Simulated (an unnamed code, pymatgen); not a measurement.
**What does CaBeSb look like in a diffractometer?**

Space group P6_3/mmc (no. 194), a = 4.1197 Å, c = 8.7806 Å.

| site | atom | x | y | z |
| --- | --- | --- | --- | --- |
| 2c | Sb | 2/3 | 1/3 | 3/4 |
| 2a | Ca | 0 | 0 | 1/2 |
| 2d | Be | 2/3 | 1/3 | 1/4 |

A made-up structure: cell and coordinates come from a PBEsol relaxation of a made-up starting structure.

Give the powder pattern for X-rays of λ = 0.6887 Å, 2θ from 0° to 40° (lines of intensity 0.5 or more; isotropic B of 0.68 Å² (Sb), 1.17 Å² (Ca) and 1.19 Å² (Be)).

```
2θ (°)   d (Å)      I  hkl
 8.997  4.3903   24.4  002
11.077  3.5678    2.7  100
11.960  3.3053  100.0  101
14.289  2.7688   71.8  102
17.506  2.2628   36.9  103
18.050  2.1951   15.8  004
19.247  2.0599   39.1  110
21.227  1.8696    1.2  104
21.282  1.8648   15.9  112
22.260  1.7839    0.5  200
22.721  1.7482   17.1  201
24.053  1.6527   14.7  202
25.248  1.5756   12.2  105
26.131  1.5233   10.9  203
26.506  1.5021   27.9  114
27.219  1.4634    1.3  006
28.806  1.3844    0.6  204
29.468  1.3540    7.2  106
29.590  1.3485    0.5  210
29.945  1.3329   13.6  211
30.988  1.2891   11.8  212
31.943  1.2515    5.4  205
32.659  1.2247   10.0  213
33.553  1.1930    3.8  116
33.662  1.1893    5.8  300
33.835  1.1834    4.4  107
34.878  1.1490    0.7  214
34.914  1.1479    3.3  302
35.438  1.1314    3.5  206
36.569  1.0976    1.4  008
37.563  1.0695    5.8  215
38.454  1.0457    6.8  304
39.065  1.0299    3.2  220
39.217  1.0261    2.5  207
```

The strongest lines are 101 at 11.96°, 102 at 14.29° and 110 at 19.25°. Calculated with pymatgen: kinematic powder X-ray diffraction, neutral independent atoms without anomalous dispersion, Lorentz-polarisation factor of an unpolarised beam without monochromator.

Intensity goes as |F|² × multiplicity × Lorentz-polarisation factor, with F = Σ f exp(−B s²) × Σ exp 2πi(hx + ky + lz) over the elements, s = sin θ/λ (f in electrons):

| hkl | s (Å⁻¹) | Sb: f·T × phase sum | Ca: f·T × phase sum | Be: f·T × phase sum | abs F | m | LP | I |
| --- | --- | --- | --- | --- | --- | --- | --- | --- |
| 101 | 0.151 | 43.30 × (-1.73) | 15.29 × (0.00) | 2.39 × (1.73) | 70.9 | 12 | 181.3 | 100.0 |
| 110 | 0.243 | 36.99 × (2.00) | 12.23 × (2.00) | 1.72 × (2.00) | 101.9 | 6 | 68.6 | 39.1 |
| 201 | 0.286 | 34.18 × (1.73) | 10.94 × (0.00) | 1.55 × (-1.73) | 56.5 | 12 | 48.7 | 17.1 |

For 101, |F| is 58 % of what all atoms in phase would give; for 201 it is 61 %.

Wall times of the underlying runs (CaBeSb), all on 4 threads of Arm Neoverse V2, shared host:

| program | run | level | atoms | k-mesh | cutoff | wall time |
| --- | --- | --- | --- | --- | --- | --- |
| pymatgen | X-ray powder pattern | – | – | – | – | 1.5 s |
| unnamed code | cell relaxation | PBEsol | 6 | 7×7×4 | 420 eV | 12 s |

[Logs are printed without paths, hosts, clocks, repeated set-up lines and the standing remarks that a program may print on its own settings, such as how far it seeks lower states.]

[A formula made up here can match a known compound.]
